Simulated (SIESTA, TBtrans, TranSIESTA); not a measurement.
# 3 layers of Pt in Ir(111), on the host's in-plane sites (relaxed at zero bias, lead layers held): electron transport, part 4 of 5

Wanted: T(E) and the current-voltage curve of 3 layers of Pt in Ir(111), on the host's in-plane sites (relaxed at zero bias, lead layers held). The current runs along the third cell vector; the first and last atoms are layers of the leads.

SIESTA 5.4.2, TranSIESTA 5.4.2 and TBtrans 5.4.2; LDA, numerical atomic orbitals (DZP), PseudoDojo norm-conserving files converted to PSML; Green functions with half-infinite leads (the session's first sound run).

So far, conductance (G₀): step 5 (T(E) at 0 V, case first run) 0.868. Also open channels of the lead: step 5 1.69.

## (6) Self-consistent junction under bias, bias 0.1 V

This step: LDA, numerical atomic orbitals (DZP), PseudoDojo norm-conserving files converted to PSML; open system by non-equilibrium Green functions (TranSIESTA 5.4.2).

The lower lead's level is set to +0.05 eV and the upper one's to -0.05 eV. The run starts from the density of the voltage before, since a large jump in bias often fails to converge.

DEV.fdf

```
SystemLabel DEV
NumberOfAtoms 15
NumberOfSpecies 2
%block ChemicalSpeciesLabel
  1 77 Ir
  2 78 Pt
%endblock ChemicalSpeciesLabel
LatticeConstant 1.0 Ang
%block LatticeVectors
  2.736503 0.000000 0.000000
  1.368252 2.369881 0.000000
  0.000000 0.000000 34.048341
%endblock LatticeVectors
AtomicCoordinatesFormat Ang
%block AtomicCoordinatesAndAtomicSpecies
  0.000000 0.000000 1.117173 1
  1.368252 0.789960 3.351518 1
  2.736503 1.579921 5.585864 1
  0.000000 0.000000 7.833848 1
  1.368252 0.789960 10.078796 1
  2.736503 1.579921 12.292516 1
  -0.000000 0.000000 14.608639 2
  1.368252 0.789960 17.024168 2
  2.736503 1.579921 19.439702 2
  0.000000 -0.000000 21.755824 1
  1.368252 0.789960 23.969544 1
  2.736503 1.579921 26.214493 1
  0.000000 0.000000 28.462477 1
  1.368252 0.789960 30.696822 1
  2.736503 1.579921 32.931168 1
%endblock AtomicCoordinatesAndAtomicSpecies
XC.Functional LDA
XC.Authors PW92
PAO.BasisSize DZP
PAO.EnergyShift 0.01 Ry
PAO.SplitNorm 0.15
Mesh.Cutoff 300 Ry
ElectronicTemperature 300 K
Spin non-polarized
MaxSCFIterations 120
SCF.MustConverge true
SCF.DM.Tolerance 0.002
SCF.H.Tolerance 0.03 eV
TS.SCF.DM.Tolerance 0.0001
TS.SCF.H.Tolerance 3.675e-04 Ry
SCF.Mixer.Method Pulay
SCF.Mixer.Weight 0.05
SCF.Mixer.History 4
WriteMullikenPop 1
%block kgrid.MonkhorstPack
  10 0 0 0.0
  0 10 0 0.0
  0 0 2 0.0
%endblock kgrid.MonkhorstPack
%block TS.Elecs
  Left
  Right
%endblock TS.Elecs
%block TS.Elec.Left
  HS ELEC.TSHS
  DM-init bulk
  chemical-potential Left
  semi-inf-direction -A3
  electrode-position 1
  bulk true
  Eta 0.0001 eV
  Out-of-core true
  tbt.Out-of-core false
%endblock TS.Elec.Left
%block TS.Elec.Right
  HS ELEC.TSHS
  DM-init bulk
  chemical-potential Right
  semi-inf-direction +A3
  electrode-position end -1
  bulk true
  Eta 0.0001 eV
  Out-of-core true
  tbt.Out-of-core false
%endblock TS.Elec.Right
%block TS.ChemPots
  Left
  Right
%endblock TS.ChemPots
%block TS.ChemPot.Left
  mu V/2
  contour.eq
    begin
      C-Left
      T-Left
    end
%endblock TS.ChemPot.Left
%block TS.Contour.C-Left
  part circle
  from -120.0 eV + V/2 to -10 kT + V/2
  points 40
  method g-legendre
%endblock TS.Contour.C-Left
%block TS.Contour.T-Left
  part tail
  from prev to inf
  points 10
  method g-fermi
%endblock TS.Contour.T-Left
%block TS.ChemPot.Right
  mu -V/2
  contour.eq
    begin
      C-Right
      T-Right
    end
%endblock TS.ChemPot.Right
%block TS.Contour.C-Right
  part circle
  from -120.0 eV - V/2 to -10 kT - V/2
  points 40
  method g-legendre
%endblock TS.Contour.C-Right
%block TS.Contour.T-Right
  part tail
  from prev to inf
  points 10
  method g-fermi
%endblock TS.Contour.T-Right
TS.Elecs.Neglect.Principal true
TS.Contours.Eq.Pole 2.5 eV
%block TS.Contours.nEq
  neq
%endblock TS.Contours.nEq
%block TS.Contour.nEq.neq
  part line
  from -|V|/2 - 5 kT to |V|/2 + 5 kT
  delta 0.02 eV
  method mid-rule
%endblock TS.Contour.nEq.neq
Diag.ParallelOverK true
SaveElectrostaticPotential true
DM.UseSaveDM true
SolutionMethod transiesta
TS.Voltage 0.1 eV
TS.SCF.dQ.Converge false
TS.Contours.nEq.Eta 0.005 eV
```

The run is started by

```bash
> OMP_NUM_THREADS=1 mpirun -n 4 siesta DEV.fdf > main.scf0.1.out
```

What it wrote:

```text
[set-up: chosen lines alone; mixer, timer, moment and ruler lines and repeats of a warning are left out throughout]
                           *  WELCOME TO SIESTA  *
reinit: Reading from file DEV.fdf
reinit: System Label: DEV
Semicore shell(s) with  8 electrons included in the valence for Ir
Semicore shell(s) with  8 electrons included in the valence for Pt
# WARNING: This information might be incomplete!
siesta: System type = bulk
initatomlists: Number of atoms, orbitals, and projectors:     15   285   480
redata: Spin configuration                          = none
redata: Mesh Cutoff                                 =   300.0000 Ry
redata: Max. number of SCF Iter                     =      120
Total number of electrons:   258.000000
siesta: k-grid: Number of k-points = 116
Electrode: Left has very few k-points in the semi-infinite direction, at least 20 is recommended.
ts: Voltage                                         =    0.1000 Volts
ts: Electronic temperature                          =  300.000000 K
ts: Solution method                                 =    BTD
ts:           >> Electrodes <<
ts: >> Left
ts:   Semi-infinite direction for electrode         = negative wrt. E3
ts:   Chemical shift                                =    0.050000 eV
ts:   Electronic temperature                        =  300.000000 K
ts:   Bulk H, S in electrode region                 =    T
ts: >> Right
ts:   Semi-infinite direction for electrode         = positive wrt. E3
ts:   Chemical shift                                =   -0.050000 eV
ts:   Electronic temperature                        =  300.000000 K
ts:   Bulk H, S in electrode region                 =    T
ts:            >> Residual contour <<
ts:    Number of poles                              =   16
ts:    Number of poles                              =   16
ts:          >> Equilibrium contour <<
ts:         >> non-Equilibrium contour <<
 Left principal cell is perfect!
 Right principal cell is perfect!
Attempting to read DM, EDM from TSDE file... Succeeded...
                     *  WELCOME TO TRANSIESTA  *
InitMesh: MESH = 30 x 30 x 360 = 324000
InitMesh: Mesh cutoff (required, used) =   300.000   308.969 Ry
[...]
transiesta: Charge distribution, target =    258.00000
Total charge                  [Q]  :    257.99343
Device                        [D]  :    155.44240
Left                          [E1] :    50.42541
Left                 / device [C1] :     0.56279
Right                         [E2] :    50.42541
Right                / device [C2] :     0.56283
Other                         [O]  :      0.57459
Excess charge                [dQ]  : -6.56785E-03
ts-q:         D        E1        C1        E2        C2         dQ
ts-q:   155.422    50.425     0.587    50.425     0.538 -0.274E-01
[...]
iscf     Eharris(eV)        E_KS(eV)     FreeEng(eV)     dDmax    Ef(eV) dHmax(eV)
ts-scf:    1   -54373.408735   -54373.939276   -54373.939276  0.015424 -2.550336  5.096152
ts-q:   156.151    50.425     0.377    50.425     0.692  0.646E+00
ts-scf:    2   -54157.993459   -54308.926191   -54308.926191  0.141518 -2.550336102.961538
ts-q:   155.164    50.425     0.551    50.425     0.556 -0.304E+00
ts-scf:    3   -54363.979269   -54372.567142   -54372.567142  0.117080 -2.550336 18.215769
ts-q:   155.447    50.425     0.570    50.425     0.555 -0.205E-02
ts-scf:    4   -54374.892072   -54374.171976   -54374.171976  0.017704 -2.550336  1.732317
ts-q:   155.438    50.425     0.570    50.425     0.562 -0.480E-02
ts-scf:    5   -54374.375301   -54374.291277   -54374.291277  0.004517 -2.550336  1.043856
ts-q:   155.443    50.425     0.565    50.425     0.559 -0.777E-02
ts-scf:    6   -54373.992442   -54374.148251   -54374.148251  0.003694 -2.550336  0.717877
ts-q:   155.449    50.425     0.570    50.425     0.566  0.108E-01
ts-scf:    7   -54374.530960   -54374.357038   -54374.357038  0.005208 -2.550336  2.448306
ts-q:   155.440    50.425     0.565    50.425     0.559 -0.109E-01
ts-scf:    8   -54373.874771   -54374.153091   -54374.153091  0.005254 -2.550336  0.322646
ts-q:   155.444    50.425     0.566    50.425     0.561 -0.352E-02
ts-scf:    9   -54374.288936   -54374.217312   -54374.217312  0.001137 -2.550336  0.121284
ts-q:   155.433    50.425     0.563    50.425     0.561 -0.176E-01
ts-scf:   10   -54374.049381   -54374.143374   -54374.143374  0.002175 -2.550336  0.422049
[... cut ...]
[...]
ts-q:   155.442    50.425     0.564    50.425     0.562 -0.651E-02
ts-scf:   30   -54374.192670   -54374.193739   -54374.193739  0.000039 -2.550336  0.015351
ts-q:   155.443    50.425     0.564    50.425     0.562 -0.616E-02
[... further lines left out ...]
ts-q:   155.442    50.425     0.564    50.425     0.561 -0.645E-02
ts-scf:   48   -54374.193873   -54374.193135   -54374.193135  0.000076 -2.550336  0.020958
ts-q:   155.444    50.425     0.565    50.425     0.561 -0.474E-02
ts-scf:   49   -54374.203384   -54374.197347   -54374.197347  0.000215 -2.550336  0.101658
ts-q:   155.442    50.425     0.564    50.425     0.562 -0.635E-02
ts-scf:   50   -54374.191072   -54374.195178   -54374.195178  0.000219 -2.550336  0.036765
ts-q:   155.442    50.425     0.564    50.425     0.561 -0.655E-02
ts-scf:   51   -54374.183145   -54374.189298   -54374.189298  0.000172 -2.550336  0.053771
ts-q:   155.442    50.425     0.564    50.425     0.561 -0.735E-02
ts-scf:   52   -54374.182604   -54374.186440   -54374.186440  0.000173 -2.550336  0.052770
ts-q:   155.442    50.425     0.565    50.425     0.561 -0.652E-02
ts-scf:   53   -54374.202907   -54374.194222   -54374.194222  0.000195 -2.550336  0.091986
ts-q:   155.443    50.425     0.565    50.425     0.561 -0.602E-02
ts-scf:   54   -54374.200167   -54374.196942   -54374.196942  0.000171 -2.550336  0.026808
ts-q:   155.442    50.425     0.564    50.425     0.561 -0.711E-02
ts-scf:   55   -54374.180297   -54374.189265   -54374.189265  0.000222 -2.550336  0.024996
ts-q:   155.445    50.425     0.565    50.425     0.562 -0.289E-02
ts-scf:   56   -54374.224798   -54374.204773   -54374.204773  0.000293 -2.550336  0.156457
ts-q:   155.443    50.425     0.564    50.425     0.561 -0.623E-02
ts-scf:   57   -54374.171097   -54374.189883   -54374.189883  0.000403 -2.550336  0.076813
ts-q:   155.442    50.425     0.564    50.425     0.561 -0.646E-02
ts-scf:   58   -54374.195592   -54374.192878   -54374.192878  0.000178 -2.550336  0.003311
ts-q:   155.442    50.425     0.564    50.425     0.561 -0.646E-02
ts-scf:   59   -54374.192820   -54374.192850   -54374.192850  0.000008 -2.550336  0.002838
SCF Convergence by DM+H criterion
max |DM_out - DM_in|         :     0.0000080614
max |H_out - H_in|      (eV) :     0.0028375525
     Q(TS) - Q(dev)          :    -0.0064595635
SCF cycle converged after 59 iterations
[...]
siesta: E_KS(eV) =           -48189.5895
[...]
Max    1.012686    constrained
[...]
Max    1.012686    constrained
[...]
transiesta: Charge distribution, target =    258.00000
Total charge                  [Q]  :    257.99354
Device                        [D]  :    155.44229
Left                          [E1] :    50.42541
Left                 / device [C1] :     0.56443
Right                         [E2] :    50.42541
Right                / device [C2] :     0.56141
Other                         [O]  :      0.57459
Excess charge                [dQ]  : -6.45956E-03
[...]
siesta: Final energy (eV):
siesta:  Band Struct. =   -8562.618474
siesta:       Kinetic =   13516.179245
siesta:       Hartree =    6190.232388
siesta:         Edftu =       0.000000
siesta:       Eso     =       0.000000
siesta:    Ext. field =       0.000000
siesta:         Exch. =   -8145.293358
siesta:         Corr. =    -731.351885
siesta:     Bulk bias =       0.000000
siesta:   Exch.-corr. =   -8876.645243
siesta:  Ion-electron =  -27995.420197
siesta:       Ion-ion =  -31023.935708
siesta:       Ekinion =       0.000000
siesta: D3 dispersion =       0.000000
siesta:         Total =  -48189.589515
ts:         E-dN  =       0.263136
ts:     Band Stru =   -5171.737134
ts:       Kinetic =    8287.819305
ts:      Ion-elec =  -28951.663592
ts:         Total =  -54374.192850
siesta:         Fermi =      -2.550336
siesta: Atomic forces (eV/Ang):
siesta:      1   -0.000000    0.000000   -0.008577
siesta:      2   -0.000122   -0.000338    0.071276
siesta:      3   -0.000117   -0.001025   -0.682177
siesta:      4    0.000378    0.002363    0.838573
siesta:      5   -0.000671   -0.001010    0.067523
siesta:      6   -0.002067   -0.007469    0.030084
siesta:      7   -0.002095   -0.001922    0.048298
siesta:      8   -0.000659   -0.000967   -0.002437
siesta:      9    0.001801    0.003476   -0.035526
siesta:     10    0.003706    0.008497   -0.038701
siesta:     11   -0.000520   -0.002480   -0.081697
siesta:     12   -0.000288   -0.002081   -1.012686
siesta:     13    0.000526    0.002607    0.863874
siesta:     14    0.000123    0.000348   -0.071473
siesta:     15    0.000001   -0.000001   -0.024928
siesta: ----------------------------------------
siesta:    Tot   -0.000003   -0.000002   -0.038574
[...]
WARNING: BASIS_ENTHALPY and BASIS_HARRIS_ENTHALPY files are deprecated. They will be removed in future releases.
[...]
Mulliken Atomic Populations:
Atom #   charge [q] valence [e]  Species
     1    -0.000000   17.000000  Ir
     2    -0.000163   17.000163  Ir
     3     0.005245   16.994755  Ir
     4    -0.005491   17.005491  Ir
     5     0.004434   16.995566  Ir
     6     0.104698   16.895302  Ir
     7    -0.100237   18.100237  Pt
     8    -0.010481   18.010481  Pt
     9    -0.100130   18.100130  Pt
    10     0.105066   16.894934  Ir
    11     0.004556   16.995444  Ir
    12    -0.007627   17.007627  Ir
    13     0.006757   16.993243  Ir
    14    -0.000167   17.000167  Ir
    15     0.000000   17.000000  Ir
--------------------
 Total     0.006460
[...]
Job completed
Job completed
```

Run time: 9.1 min. Hardware: 4 MPI ranks of Arm Neoverse V1, shared host; peak memory 0.87 GiB.

This step gave:

- excess charge of the open region: -0.00646 e

Electrostatic, planar mean. The potential energy less that at 0 V, bias 0.1 V by z:

```csv
z (Å),"potential energy less that at 0 V, bias 0.1 V (eV)"
0,0.0500
2,0.0505
4,0.0510
6,0.0534
8,0.0175
10,0.0197
12,0.0257
14,0.0149
16,0.00791
18,-0.00250
20,-0.0209
22,-0.0221
24,-0.0219
26,-0.0167
28,-0.0528
30,-0.0509
32,-0.0506
```

The open region is not held to a fixed charge; it ends 0.0065 electron under neutrality, which is small. Over a third of the bias falls in the electrode layers or within 2 Å of them; a longer scattering region was not tried.

## (7) Transmission and current under bias, bias 0.1 V

This step: LDA, numerical atomic orbitals (DZP), PseudoDojo norm-conserving files converted to PSML; open system by non-equilibrium Green functions (TBtrans 5.4.2).

The transmission is formed anew from the Hamiltonian under bias, and the current is its integral weighted by the difference of the leads' Fermi functions.

TBT.fdf

```
TS.Voltage 0.1 eV
%block TBT.k
  18 0 0 0.0
  0 18 0 0.0
  0 0 1 0.0
%endblock TBT.k
%block TBT.Contour.line
  from -1.02 eV to 1.02 eV
  delta 0.04 eV
  method mid-rule
%endblock TBT.Contour.line
TBT.T.Bulk true
TBT.DOS.Gf true
TBT.T.Eig 0
TBT.Elecs.Eta 0.0001 eV
%include DEV.fdf
```

The run is started by

```bash
> OMP_NUM_THREADS=1 mpirun -n 4 tbtrans TBT.fdf > main.tbt0.1.out
```

What it wrote:

```text
[set-up: chosen lines alone; mixer, timer, moment and ruler lines and repeats of a warning are left out throughout]
                           *  WELCOME TO TBtrans  *
reinit: Reading from file TBT.fdf
reinit: System Label: DEV
tbt: Number of transport k-points = 164
tbt: Electronic temperature (reference)             =  300.0000 K
tbt: Voltage                                        =    0.1000 Volts
tbt:           >> Electrodes <<
tbt: >> Left
tbt:   Chemical shift                               =    0.050000 eV
tbt:   Electronic temperature                       =  300.000000 K
tbt:   Electrode self-energy imaginary Eta          =  0.1000E-03 eV
tbt: >> Right
tbt:   Chemical shift                               =   -0.050000 eV
tbt:   Electronic temperature                       =  300.000000 K
tbt:   Electrode self-energy imaginary Eta          =  0.1000E-03 eV
ts:              >> TBtrans contour <<
 Left principal cell is perfect!
 Right principal cell is perfect!
Region (9): [A]-device
  [ 4 -- 12 ]
  [ 1 -- 3 ]
  [ 4 -- 5 ]
  [ 13 -- 15 ]
  [ 11 -- 12 ]
Region (5): [TRI] device region
tbt: [memory] sum of electrode and sparse: 7.859 MB
tbt: Estimated file size of DEV.TBT.nc: 9.199 MB
[...]
Currents (ensure entire Fermi function window):
Left -> Right, V [V] / I [A]: 0.100000     V / 0.329753E-05 A
Left -> Right, V [V] / P [W]: 0.100000     V / -.168878E-06 W
```

Elapsed: 58 s, on 4 MPI ranks; peak memory 0.19 GiB.

This step gave:

- transmission at the Fermi level: 0.8590
- current: 6.60e-6 A, both spins

One spin; bias 0.1 V. The transmission by energy, zero at the mean Fermi level:

```csv
energy (eV),transmission
-1.000,1.11
-0.960,1.07
-0.920,1.14
-0.880,1.12
-0.840,1.11
-0.800,1.11
-0.720,1.13
-0.680,1.09
-0.640,1.10
-0.560,1.12
-0.520,1.04
-0.440,0.935
-0.400,0.913
-0.360,0.969
-0.280,0.924
-0.240,0.886
-0.200,0.837
-0.120,0.835
-0.080,0.847
-0.040,0.893
0.000,0.859
0.040,0.826
0.080,0.815
0.120,0.795
0.200,0.760
0.240,0.743
0.280,0.692
0.360,0.696
0.400,0.691
0.440,0.689
0.520,0.687
0.560,0.686
0.640,0.667
0.680,0.627
0.720,0.594
0.800,0.561
0.840,0.568
0.880,0.577
0.960,0.578
1.000,0.564
```

The current is 6.60 μA for both spins, so I/V is 0.851 G0. TBtrans prints one spin, half of that. By hand: Landauer's sum over the window from -0.05 to 0.05 eV: T at five even points is 0.882, 0.880, 0.859, 0.838, 0.823, Simpson's rule gives a mean of 0.858, and I ≈ 77.48 µS × 0.858 × 0.1 V = 6.65 μA, with sharp Fermi edges.

## (8) Self-consistent junction under bias, bias 0.2 V

This step: LDA, numerical atomic orbitals (DZP), PseudoDojo norm-conserving files converted to PSML; open system by non-equilibrium Green functions (TranSIESTA 5.4.2).

The bias moves on to 0.2 V from the last converged density.

DEV.fdf, as its differences from that of step 6:

```diff
@@ -139,3 +139,3 @@
 SolutionMethod transiesta
-TS.Voltage 0.1 eV
+TS.Voltage 0.2 eV
 TS.SCF.dQ.Converge false
```

The run is started by

```bash
> OMP_NUM_THREADS=1 mpirun -n 4 siesta DEV.fdf > main.scf0.2.out
```

What it wrote:

```text
[...]
initatomlists: Number of atoms, orbitals, and projectors:     15   285   480
siesta: k-grid: Number of k-points = 116
ts: Voltage                                         =    0.2000 Volts
Attempting to read DM, EDM from TSDE file... Succeeded...
InitMesh: MESH = 30 x 30 x 360 = 324000
[...]
iscf     Eharris(eV)        E_KS(eV)     FreeEng(eV)     dDmax    Ef(eV) dHmax(eV)
[...]
ts-scf:  100   -54374.198026   -54374.185881   -54374.185881  0.000249 -2.550336  0.051998
ts-q:   155.442    50.425     0.566    50.425     0.560 -0.656E-02
[...]
ts-scf:  102   -54374.180404   -54374.178706   -54374.178706  0.000028 -2.550336  0.009408
ts-q:   155.442    50.425     0.566    50.425     0.560 -0.649E-02
ts-scf:  103   -54374.176374   -54374.177671   -54374.177671  0.000024 -2.550336  0.003914
[...]
SCF Convergence by DM+H criterion
max |DM_out - DM_in|         :     0.0000239034
max |H_out - H_in|      (eV) :     0.0039141596
     Q(TS) - Q(dev)          :    -0.0064932562
SCF cycle converged after 103 iterations
Total charge                  [Q]  :    257.99351
Excess charge                [dQ]  : -6.49326E-03
siesta:         Total =  -48189.574336
siesta:         Fermi =      -2.550336
Job completed
```

The job ended after 16 min (4 MPI ranks; peak memory 0.87 GiB).

Electrostatic, planar mean. Table of potential energy less that at 0 V, bias 0.2 V by z:

z (Å), potential energy less that at 0 V, bias 0.2 V (eV) and a bar from the least value:
```
        0      0.100 #############################
        1      0.101 #############################
        2      0.102 #############################
        3      0.103 #############################
        4      0.103 #############################
        5      0.104 ##############################
        6      0.108 ##############################
        7      0.084 ###########################
        8      0.037 ####################
        9      0.036 ####################
       10      0.041 #####################
       11      0.040 #####################
       12      0.046 #####################
       13      0.040 #####################
       14      0.018 ##################
       15      0.010 ################
       16      0.008 ################
       17      0.001 ###############
       18     -0.008 ##############
       19     -0.038 ##########
       20     -0.042 #########
       21     -0.044 #########
       22     -0.049 ########
       23     -0.045 #########
       24     -0.047 #########
       25     -0.044 #########
       26     -0.040 ##########
       27     -0.086 ###
       28     -0.109 
       29     -0.105 #
       30     -0.104 #
       31     -0.103 #
       32     -0.102 #
       33     -0.101 #
```

The open region is not held to a fixed charge; it ends 0.0065 electron under neutrality, which is small. Over a third of the bias falls in the electrode layers or within 2 Å of them; a longer scattering region was not tried.

(Continued in part 5 of 5.)

[Logs are printed without paths, hosts, clocks, repeated set-up lines and the standing remarks that a program may print on its own settings, such as how far it seeks lower states.]

[Hosts, paths, dates, database ids (printed as entryN), source tags and the programs' standing remarks are cut or masked in the printed files.]

[The hand estimate by Mott's formula is printed only where it lies within 25 % of the full integral.]
